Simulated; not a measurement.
# Computing U for Ni in SiNi

Wanted: U for Ni in SiNi without fitting to experiment, with its cost and its spread between recipes.

Main program and level: unnamed code; functionals named at each step; plane waves, collinear spin, no spin–orbit coupling.

**1. Starting point**

It takes space group Pnma (No. 62, orthorhombic). The conventional cell has a = 5.173 Å, b = 3.338 Å, c = 5.605 Å, α = 90.00°, β = 90.00°, γ = 90.00°. Si has 6 Ni at 2.28 to 2.40 Å nearest. Nearest to Ni lie 6 Si at 2.28 to 2.40 Å. Farther neighbours are not listed.

**2. Choosing the state**

The response depends on the magnetic state, so a state is chosen first.

2 starts were run under PBE; the lowest per atom is taken, and its run is shown. Energies are taken at zero occupation width. All starts end non-magnetic.

Contents of input.yaml:

```yaml
crystal:
  lattice:
    - [5.1731, 0.0, 0.0]
    - [0.0, 3.3381, 0.0]
    - [0.0, 0.0, 5.6049]
  atoms:
    - { symbol: Si, position: [0.32128, 0.75, 0.0825] }
    - { symbol: Si, position: [0.17872, 0.25, 0.5825] }
    - { symbol: Si, position: [0.82128, 0.75, 0.4175] }
    - { symbol: Si, position: [0.67872, 0.25, 0.9175] }
    - { symbol: Ni, position: [0.00779, 0.25, 0.18752], spin: 1.0 }
    - { symbol: Ni, position: [0.49221, 0.75, 0.68752], spin: 1.0 }
    - { symbol: Ni, position: [0.50779, 0.25, 0.31248], spin: 1.0 }
    - { symbol: Ni, position: [0.99221, 0.75, 0.81248], spin: 1.0 }
magnetization:
  spin_polarized: true
kpoints:
  mp_grid: { grid: [6, 9, 6] }
hamiltonian:
  xc: pbe
scf:
  occupations: { method: fermi_dirac, width: 0.09 }
output:
  eigenvalues: true
```

The run is started by

```sh
$ dft run input.yaml --threads 4 --pin off --max-ram 14336MiB --backend cpu --events-out ev --progress --plain --runs-dir out
```

Numbers of over 12 decimals in the logs are rounded to 6 here.

The program printed:

```text
Engine: dft, aarch64-unknown-linux-gnu
Pseudopotentials: kind: paw
Pseudopotential: Si, paw, valence charge 4, recommended cutoff 420 eV (normal), Si.paw
Pseudopotential: Ni, paw, valence charge 18, recommended cutoff 420 eV (normal), Ni.paw
Functional definition: PBE
  parameter kappa = 0.804
  parameter beta = 0.066725
  exchange = pbe_x(kappa = kappa, mu = beta*pi^2/3)
  correlation = pbe_c(beta = beta)
Crystal: 8 atoms, lattice volume = 96.787 Å³
Basis set: ecut = 420 eV, 1905 PW (Γ)
Bands: 56, of which v1, the nominal top of the filled ones, is band 44 counted from 1 (43 counted from 0)
Symmetry: 8 space group operations
Space group: Pnma (ITA 62), of the structure as read, at distance tolerance 4.6e-5 Å
Magnetic group: BNS 62.441 (UNI 539), of the structure as read, at distance tolerance 4.6e-5 Å
k-points: 80 of 324
Non-local potential: Si, projectors of the file, l = 0: 2, l = 1: 2, l = 2: 2
Non-local potential: Ni, projectors of the file, l = 0: 3, l = 1: 2, l = 2: 3, l = 3: 1
PAW form: soft (Blöchl's): semilocal exchange-correlation on the pseudo side does not see the compensation charge
PAW one-centre angular grid: Si, 110 points (default); XC on 64 Gauss nodes
PAW one-centre angular grid: Ni, 590 points (default); XC on 64 Gauss nodes
Initial density: superposition of atomic densities (chi_scale 0.1, normalization cell)
Starting moments: Σ|m| = 4 μB on 4 of 8 sites
Initial wavefunctions: pseudopotential atomic-orbital guess
Functional: x = pbe(κ = 0.804, μ = 0.219515), c = pbe(β = 0.066725)
[...]
SCF converged after 12 iterations
Magnetization: -0.0000 μB (44.0000 up, 44.0000 down)
Absolute magnetization: 0.0000 μB (∫|ρ↑−ρ↓|, with the PAW one-centre terms)
Spin contamination: 0.0000 ħ² per cell (⟨S²⟩ above its minimum at these occupations)
Per-site moments (μB) at R_I (Å): [(4.818547902709197e-9, 0.939591), (4.818547854424851e-9, 0.939591), (4.81854776218356e-9, 0.939591), (4.818547874721724e-9, 0.939591), (-9.570735246547955e-8, 0.939591), (-9.570735229336412e-8, 0.939591), (-9.570735243796477e-8, 0.939591), (-9.570735220858904e-8, 0.939591)]
Free energy (F): -25906.169142 eV
Harris-Foulkes:  -25906.169142 eV  (|F-HF|=4.79e-9)
Internal energy: -25906.108132 eV  (E = F + TS)
E sigma→0 (E₀):  -25906.138637 eV
Entropy (-TS):   -0.061010 eV (-7.626 meV/atom)
Fermi energy:    14.735761 eV
--- Per-component energies (eV) ---
  E_band       = -1302.575284
  E_kinetic    = 1310.680747
  E_local      = -17841.385261  (includes V_loc(G=0)·N_el)
  E_nonlocal   = 2636.176592
  E_hartree    = 7669.330770
  E_xc         = -569.556172
  E_vxc        = -637.466029  (∫ρ·V_xc dr)
  E_paw        = -8568.241518  (= ΣΔE_a)
  E_vpaw       = -2109.257239  (= ΣTr[D̂ρ^β])
  E_aug_tail   = 0.002252  (compensation charges beyond the density's cutoff)
  E_ewald      = -10543.115540
  E_smearing   = -0.061010  (= −TS)
  E_closure    = -0.000000  (closes the sum)
  Σ components = -25906.169142   (vs F -25906.169142, Δ=0.00e0)
--- Band table (eV; the first three rows and the last of 160) ---
  k-point 0 ↑: bands = [... 40 lower, 12.8617, 13.5615, 13.7255, 13.7526, 15.2824, 15.9610, 18.1081, 18.7630, ... 8 higher]
  k-point 1 ↑: bands = [... 40 lower, 13.0537, 13.4423, 13.7368, 14.1165, 15.4826, 16.3106, 17.6198, 18.6900, ... 8 higher]
  k-point 2 ↑: bands = [... 40 lower, 13.1534, 13.2731, 13.8899, 14.8775, 15.4099, 16.7261, 17.1307, 18.0515, ... 8 higher]
  k-point 79 ↓: bands = [... 40 lower, 12.9021, 12.9021, 12.9626, 12.9626, 16.9148, 16.9148, 17.2302, 17.2302, ... 8 higher]
```

Wall time 19 s (4 threads of Arm Neoverse V1, shared host); peak memory 0.85 GiB.

```tsv
start	atoms	final state	energy (meV an atom)
parallel ++++	8	non-magnetic	0.0
compensated +−+−	8	non-magnetic	0.0
```

No atom keeps a moment above 0.05 μB.

Spin density of the compensated +−+− start:

**3. PBE**

A run without U, to see what the plain functional makes of this start.

Contents of input.yaml:

```yaml
crystal:
  lattice:
    - [5.1731, 0.0, 0.0]
    - [0.0, 3.3381, 0.0]
    - [0.0, 0.0, 5.6049]
  atoms:
    - { symbol: Si, position: [0.32128, 0.75, 0.0825] }
    - { symbol: Si, position: [0.17872, 0.25, 0.5825] }
    - { symbol: Si, position: [0.82128, 0.75, 0.4175] }
    - { symbol: Si, position: [0.67872, 0.25, 0.9175] }
    - { symbol: Ni, position: [0.00779, 0.25, 0.18752] }
    - { symbol: Ni, position: [0.49221, 0.75, 0.68752] }
    - { symbol: Ni, position: [0.50779, 0.25, 0.31248] }
    - { symbol: Ni, position: [0.99221, 0.75, 0.81248] }
kpoints:
  mp_grid: { grid: [6, 10, 6] }
hamiltonian:
  xc: pbe
scf:
  occupations: { method: fermi_dirac, width: 0.1 }
output:
  eigenvalues: true
magnetization:
  spin_polarized: false
```

The program printed:

```text
[...]
Crystal: 8 atoms, lattice volume = 96.787 Å³
Basis set: ecut = 420 eV, 1905 PW (Γ)
Bands: 53, of which v1, the nominal top of the filled ones, is band 44 counted from 1 (43 counted from 0)
Symmetry: 8 space group operations
[...]
k-points: 96 of 360
[...]
SCF iter   1: F=—  HF=-25906.178288 eV  |F-HF|=—  |Δ(HF+E_count)|=         —  Δρ=3.40e-3  dr2=2.69e-3  ethr=1.77e-3  ⟨swp⟩=7.0  Hψ=19722  notcnv=0  defer=14
[...]
SCF iter   7: F=-25906.178592 eV  HF=-25906.178592 eV  |F-HF|=9.04e-8  |Δ(HF+E_count)|=   2.16e-8  Δρ=1.22e-5  dr2=9.20e-8  ethr=1.14e-10  ⟨swp⟩=6.3  Hψ=13227  notcnv=0
SCF 1 converged in 7 iterations: F = -25906.178592 eV  dr2 = 9.20e-8
[...]
SCF converged after 7 iterations
Free energy (F): -25906.178592 eV
[...]
Internal energy: -25906.103592 eV  (E = F + TS)
E sigma→0 (E₀):  -25906.141092 eV
Entropy (-TS):   -0.074999 eV (-9.375 meV/atom)
Fermi energy:    14.735014 eV
[...]
--- Band table (eV; the first three rows and the last of 96) ---
  k-point 0: bands = [... 40 lower, 12.8617, 13.5607, 13.7256, 13.7523, 15.2822, 15.9604, 18.1090, 18.7631, ... 5 higher]
  k-point 1: bands = [... 40 lower, 13.0536, 13.4416, 13.7363, 14.1167, 15.4825, 16.3101, 17.6203, 18.6900, ... 5 higher]
  k-point 2: bands = [... 40 lower, 13.1531, 13.2727, 13.8894, 14.8776, 15.4098, 16.7264, 17.1303, 18.0516, ... 5 higher]
  k-point 95: bands = [... 40 lower, 12.8688, 12.8688, 12.8688, 12.8688, 17.2692, 17.2692, 17.2692, 17.2692, ... 5 higher]
```

Wall time 5.9 s (4 threads); peak memory 0.64 GiB.

Numbers from this step:

- magnetization: 0 μB
- final state: non-magnetic

Spin is switched off in this run, so a non-magnetic state is imposed, not found.

**4. PBE, one cell**

The cheapest recipe shifts the site in the one cell.

input.yaml, as its differences from that of step 3:

```diff
@@ -15,5 +15,8 @@
 kpoints:
-  mp_grid: { grid: [6, 10, 6] }
+  mp_grid: { grid: [6, 8, 5] }
 hamiltonian:
   xc: pbe
+  hubbard:
+    sites: [{ species: Ni, l: d, u_eff: linear-response }]
+    projectors: ortho-atomic
 scf:
```

The program printed:

```text
[...]
davidson cushion auto → off  (block headroom 9 ≥ Hubbard manifold empty extent 4; pin scf.eigensolver.cushion to override)
LR-U cycle 1: input U_eff = [0.000, 0.000, 0.000, 0.000] eV
Crystal: 8 atoms, lattice volume = 96.787 Å³
Basis set: ecut = 420 eV, 1905 PW (Γ)
Bands: 53, of which v1, the nominal top of the filled ones, is band 44 counted from 1 (43 counted from 0)
Symmetry: 8 space group operations
[...]
k-points: 60 of 240
[...]
iter 1 solved again at ethr=1.08e-2 eV; its pass at ethr=1.00e-1 eV (dr2=9.47e0 eV) is discarded
[...]
SCF iter   4: F=—  HF=-25906.188819 eV  |F-HF|=—  |Δ(HF+E_count)|=   3.17e-1  Δρ=1.02e-2  dr2=8.52e-2  ethr=1.07e-4  ⟨swp⟩=4.0  Hψ=13563  notcnv=0  defer=15
eigensolver tolerance schedule: the retry pair's looser diagonalisation over-reported the residual by 0.10 of it (diagonalisation noise at 0.11 of the residual, at the tolerance the schedule requests for it); recorded, not acted on — ethr = c·dr2/N_el stays at c = 1.0e-1
SCF iter   5: F=—  HF=-25906.168181 eV  |F-HF|=—  |Δ(HF+E_count)|=   2.06e-2  Δρ=2.92e-3  dr2=5.71e-3  ethr=9.68e-5  ⟨swp⟩=3.1  Hψ=7121  notcnv=0  defer=3
[...]
SCF iter  13: F=-25906.167898 eV  HF=-25906.167898 eV  |F-HF|=0.00e0  |Δ(HF+E_count)|=  2.91e-11  Δρ=6.77e-8  dr2=2.81e-12  ethr=2.00e-12 (applied; sched 1.00e-12)  ⟨swp⟩=2.0  Hψ=5905  notcnv=0
SCF 1 converged in 13 iterations: F = -25906.167898 eV  dr2 = 2.81e-12
[...]
Symmetry: 2 space group operations
k-points: 80 of 240 (time reversal used)
[...]
eigensolver tolerance schedule calibrated: the retry pair's looser diagonalisation under-reported the residual by θ = 0.25 (0.14/decade); ethr = c·dr2/N_el runs at the constant in force after the calibration composes with the one it found (an armed cap, an earlier calibration), c = 4.8e-2
[...]
SCF 2 converged in 15 iterations: F = -25906.056242 eV  dr2 = 5.17e-12
LR-U cycle 1: largest |computed − input| of the U and V asked for = 9.9554 eV
LR-U result after 1 cycle(s), on one cell, whose images are shifted too, at d_alpha = 0.0125 eV:
  orbit [4, 5, 6, 7]: n₀ = 8.9330, χ₀ = -0.3718 eV⁻¹, χ = -0.0789 eV⁻¹, U = 9.955 eV (written back: yes)
Signs of the perturbation — each orbit's converged response is one sign's alone; on orbit [4, 5, 6, 7], the minus sign is not solved: the plus sign's trace and free energy read its response alike
[...]
SCF 3 converged in 10 iterations: F = -25889.656611 eV  dr2 = 2.06e-9
[...]
SCF converged after 10 iterations
Free energy (F): -25889.656611 eV
[...]
Internal energy: -25889.587521 eV  (E = F + TS)
E sigma→0 (E₀):  -25889.622066 eV
Entropy (-TS):   -0.069091 eV (-8.636 meV/atom)
Fermi energy:    14.071194 eV
[...]
--- Band table (eV; the first three rows and the last of 60) ---
  k-point 0: bands = [... 40 lower, 11.9949, 12.0128, 12.8508, 13.5173, 14.7652, 15.3791, 17.7307, 18.6574, ... 5 higher]
  k-point 1: bands = [... 40 lower, 12.0375, 12.0452, 12.3886, 13.9239, 15.1659, 15.9959, 17.1554, 18.2785, ... 5 higher]
  k-point 2: bands = [... 40 lower, 11.9363, 12.0479, 12.8481, 14.6076, 14.8708, 16.0336, 17.1719, 17.9433, ... 5 higher]
  k-point 59: bands = [... 40 lower, 11.0171, 11.0171, 11.0171, 11.0171, 16.5916, 16.5916, 16.5916, 16.5916, ... 5 higher]
Occupation matrices written to <dir>
```

Wall time 38 s (4 threads); peak memory 0.96 GiB; 2.5 min of CPU time.

Bare and screened response, and U:

```tsv
site	electrons	χ₀ (1/eV)	χ (1/eV)	U (eV)
Ni5 and 3 alike	8.933	-0.3718	-0.07887	9.96
```

For Ni5 the on-site elements alone give 1/χ₀ − 1/χ = 9.99 eV, the inverses of the full matrices 9.87 eV, and the program reports 9.96 eV, after an interpolation towards a dense mesh that it makes on unshifted meshes and on single cells of several shells. The state, moments and gap printed next belong to the closing SCF at this U.

Numbers from this step:

| Quantity | Value |
| --- | --- |
| magnetization | 0 μB |
| final state | non-magnetic |

U on Ni is 9.96 eV. All images of the site are shifted together here, so the value is not converged.

Spin is switched off in this run, so a non-magnetic state is imposed, not found.

**5. PBE, q-mesh 1×2×1**

A mesh of wavevectors stands for a supercell in which the shifted site is farther from its images.

input.yaml, as its differences from that of step 4:

```diff
@@ -21,2 +21,3 @@
     projectors: ortho-atomic
+    lr: { qmesh: [1, 2, 1] }
 scf:
```

The program printed:

```text
[...]
LR-U cycle 1: input U_eff = [0.000, 0.000, 0.000, 0.000] eV
Crystal: 8 atoms, lattice volume = 96.787 Å³
Basis set: ecut = 420 eV, 1905 PW (Γ)
Bands: 53, of which v1, the nominal top of the filled ones, is band 44 counted from 1 (43 counted from 0)
Symmetry: 8 space group operations
[...]
k-points: 60 of 240
[...]
SCF iter  13: F=-25906.167898 eV  HF=-25906.167898 eV  |F-HF|=0.00e0  |Δ(HF+E_count)|=  2.91e-11  Δρ=6.77e-8  dr2=2.81e-12  ethr=2.00e-12 (applied; sched 1.00e-12)  ⟨swp⟩=2.0  Hψ=5905  notcnv=0
SCF 1 converged in 13 iterations: F = -25906.167898 eV  dr2 = 2.81e-12
[...]
LR-U reference ψ shed before the perturbed-orbit SCFs — 0.09 GiB of wavefunction and exchange-operator storage released
NSCF: frozen V_eff on 60 k-points
[...]
DFPT response loops at q = (0, 0, 0) (fractional): preconditioner auto → Kerker (q_TF=auto, 2.685 Å⁻¹) (partly filled bands, converged f_vac=0.000); β = 1.00, the filter's whole step (`scf.mixing.beta` (0.50) is not read by the response loops under this deck's `scf.mixing.preconditioner`; to damp them name `kerker` or `kerker_dos`, under which they read `scf.mixing.beta`, and type it under 1.00, their step now; both keys bind the ground state too); Broyden in place of MSR1
[...]
LR-U cycle 1: largest |computed − input| of the U and V asked for = 10.0184 eV
LR-U result after 1 cycle(s), on the 1×2×1 q mesh at shift [0, 0, 0]:
[...]
q = [0.0000, 0.0000, 0.0000], weight 0.5000: sites [4] shifted on 80 pairs of k-points with 53 bands, 9 passes, the loops' stops and last bands leave some 2.9e-5 eV⁻¹ in χ
[...]
SCF 2 converged in 10 iterations: F = -25889.565383 eV  dr2 = 2.05e-9
[...]
SCF converged after 10 iterations
Free energy (F): -25889.565383 eV
[...]
Internal energy: -25889.496321 eV  (E = F + TS)
E sigma→0 (E₀):  -25889.530852 eV
Entropy (-TS):   -0.069062 eV (-8.633 meV/atom)
Fermi energy:    14.067520 eV
[...]
--- Band table (eV; the first three rows and the last of 60) ---
  k-point 0: bands = [... 40 lower, 11.9923, 12.0023, 12.8470, 13.5161, 14.7625, 15.3752, 17.7282, 18.6567, ... 5 higher]
  k-point 1: bands = [... 40 lower, 12.0272, 12.0398, 12.3827, 13.9222, 15.1639, 15.9928, 17.1532, 18.2773, ... 5 higher]
  k-point 2: bands = [... 40 lower, 11.9293, 12.0403, 12.8424, 14.6055, 14.8686, 16.0315, 17.1697, 17.9417, ... 5 higher]
  k-point 59: bands = [... 40 lower, 11.0069, 11.0069, 11.0069, 11.0069, 16.5897, 16.5897, 16.5897, 16.5897, ... 5 higher]
Occupation matrices written to <dir>
```

The job ended after 86 s (4 threads; peak memory 1.2 GiB; 5.6 min of CPU time).

Bare and screened response, and U:

```tsv
site	electrons	χ₀ (1/eV)	χ (1/eV)	U (eV)
Ni5 and 3 alike	8.933	-0.3979	-0.07961	10.02
```

For Ni5 the on-site elements alone give 1/χ₀ − 1/χ = 10.05 eV, the inverses of the full matrices 9.98 eV, and the program reports 10.02 eV, after an interpolation towards a dense mesh that it makes on unshifted meshes and on single cells of several shells. The state, moments and gap printed next belong to the closing SCF at this U.

Read from the output:

| Property | Result |
| --- | --- |
| magnetization | 0 μB |
| final state | non-magnetic |

U on Ni is 10.02 eV here against 9.96 eV (+0.6 %) in the run that differs in the way the response is sampled alone (PBE, one cell), at 2.3 times its CPU time.

Spin is switched off in this run, so a non-magnetic state is imposed, not found.

**6. PBE, one cell, self-consistent**

This input is changed on purpose, to see how the response run answers a poor choice.

input.yaml, as its differences from that of step 5:

```diff
@@ -15,3 +15,3 @@
 kpoints:
-  mp_grid: { grid: [6, 8, 5] }
+  mp_grid: { grid: [8, 12, 7] }
 hamiltonian:
@@ -19,7 +19,8 @@
   hubbard:
-    sites: [{ species: Ni, l: d, u_eff: linear-response }]
+    sites: [{ species: Ni, l: d, u_eff: self-consistent }]
     projectors: ortho-atomic
-    lr: { qmesh: [1, 2, 1] }
+    lr: { max_cycles: 2, mixing: 1.0 }
 scf:
   occupations: { method: fermi_dirac, width: 0.1 }
+  max_iter: 100
 output:
```

The program printed:

```text
Engine: dft, aarch64-unknown-linux-gnu
Pseudopotentials: kind: paw
Pseudopotential: Si, paw, valence charge 4, recommended cutoff 420 eV (normal), Si.paw
Pseudopotential: Ni, paw, valence charge 18, recommended cutoff 420 eV (normal), Ni.paw
Functional definition: PBE
  parameter kappa = 0.804
  parameter beta = 0.066725
  exchange = pbe_x(kappa = kappa, mu = beta*pi^2/3)
  correlation = pbe_c(beta = beta)
[...]
E_closure    = -0.115009  (closes the sum)
  Σ components = -25889.777396   (vs F -25889.777396, Δ=0.00e0)
  E_U(N_0), held occupations = 14.432895591 eV
End of that report.
Error: did not converge after 2 iterations: delta_u = 2.29e0 (threshold 1.00e-2); raise `hamiltonian.hubbard.lr.max_cycles` if the trajectory of U, or of V, is still contracting at the cap, lower `hamiltonian.hubbard.lr.mixing` if it oscillates, or tighten the series' stop (on a deck `hamiltonian.hubbard.lr.dr2_threshold`, and on a hybrid `hamiltonian.hubbard.lr.occupation_tol` too) if it scatters with no trend
[key lines of the parts left out:]
Free energy (F): -25889.777396 eV
Fermi energy:    14.112105 eV
```

It took 4.5 min on 4 threads; peak memory 1.7 GiB.

The run stopped without converging, so none of its numbers is a property of the system.

The program's message: “Error: did not converge after 2 iterations: delta_u = 2.29e0 (threshold 1.00e-2); raise `hamiltonian.hubbard.lr.max_cycles` if the trajectory of U, or of V, is still contracting at the cap, lower `ham …”

The fault put into the input: too few cycles.

**7. PBE, shifted q-mesh 1×2×1**

A mesh of wavevectors stands for a supercell in which the shifted site is farther from its images; shifted off q = 0, it leaves out the wavevector at which all images move together.

input.yaml, the sections that differ from step 6:

```yaml
kpoints:
  mp_grid: { grid: [6, 8, 6] }
hamiltonian:
  xc: pbe
  hubbard:
    sites: [{ species: Ni, l: d, u_eff: linear-response }]
    projectors: ortho-atomic
    lr: { qmesh: [1, 2, 1], qmesh_shift: [0.5, 0.5, 0.5] }
scf:
  occupations: { method: fermi_dirac, width: 0.1 }
# crystal, output, magnetization: as in step 6
```

The program printed:

```text
[...]
LR-U cycle 1: input U_eff = [0.000, 0.000, 0.000, 0.000] eV
Crystal: 8 atoms, lattice volume = 96.787 Å³
Basis set: ecut = 420 eV, 1905 PW (Γ)
Bands: 53, of which v1, the nominal top of the filled ones, is band 44 counted from 1 (43 counted from 0)
Symmetry: 8 space group operations
[...]
k-points: 80 of 288
[...]
k-point 0: bands = [... 40 lower, 11.9779, 11.9870, 12.8385, 13.5141, 14.7559, 15.3676, 17.7249, 18.6545, ... 5 higher]
  k-point 1: bands = [... 40 lower, 11.9981, 12.0204, 12.4865, 13.8026, 15.0705, 15.8192, 17.3047, 18.5027, ... 5 higher]
  k-point 2: bands = [... 40 lower, 11.7970, 12.0340, 12.3859, 14.5128, 15.0478, 16.4222, 16.7617, 17.8594, ... 5 higher]
  k-point 79: bands = [... 40 lower, 10.8947, 10.8947, 10.8947, 10.8947, 17.0045, 17.0045, 17.0045, 17.0045, ... 5 higher]
Occupation matrices written to <dir>
[key lines of the parts left out:]
SCF converged after 10 iterations
Free energy (F): -25889.401378 eV
Fermi energy:    14.054084 eV
```

It took 97 s on 4 threads; peak memory 1.9 GiB.

The response of each shell:

```tsv
site	electrons	χ₀ (1/eV)	χ (1/eV)	U (eV)
Ni5 and 3 alike	8.933	-0.4170	-0.07976	10.14
```

For Ni5 the on-site elements alone give 1/χ₀ − 1/χ = 10.14 eV, the inverses of the full matrices 10.14 eV, and the program reports 10.14 eV. The state, moments and gap printed next belong to the closing SCF at this U.

This step gave:

```
magnetization : 0 μB
final state   : non-magnetic
```

U on Ni is 10.14 eV here against 10.02 eV (+1 %) in the run that differs in the way the response is sampled and in its k-mesh (PBE, q-mesh 1×2×1), at 1.1 times its CPU time. Only one of the two values carries the program's interpolation, which is part of the difference.

Spin is switched off in this run, so a non-magnetic state is imposed, not found.

(Part 1 of 2 ends here.)

[Logs and program files are shortened in this print: banners, set-up blocks, solver, clock and traceback lines can be left out without a mark of their own.]

[Logs are printed without paths, hosts, clocks, repeated set-up lines and the standing remarks that a program may print on its own settings, such as how far it seeks lower states.]

[Hosts, paths, dates, database ids (printed as entryN), source tags and the programs' standing remarks are cut or masked in the printed files.]

[Where a cell is said to come from a database of computed structures, the database is the Materials Project.]
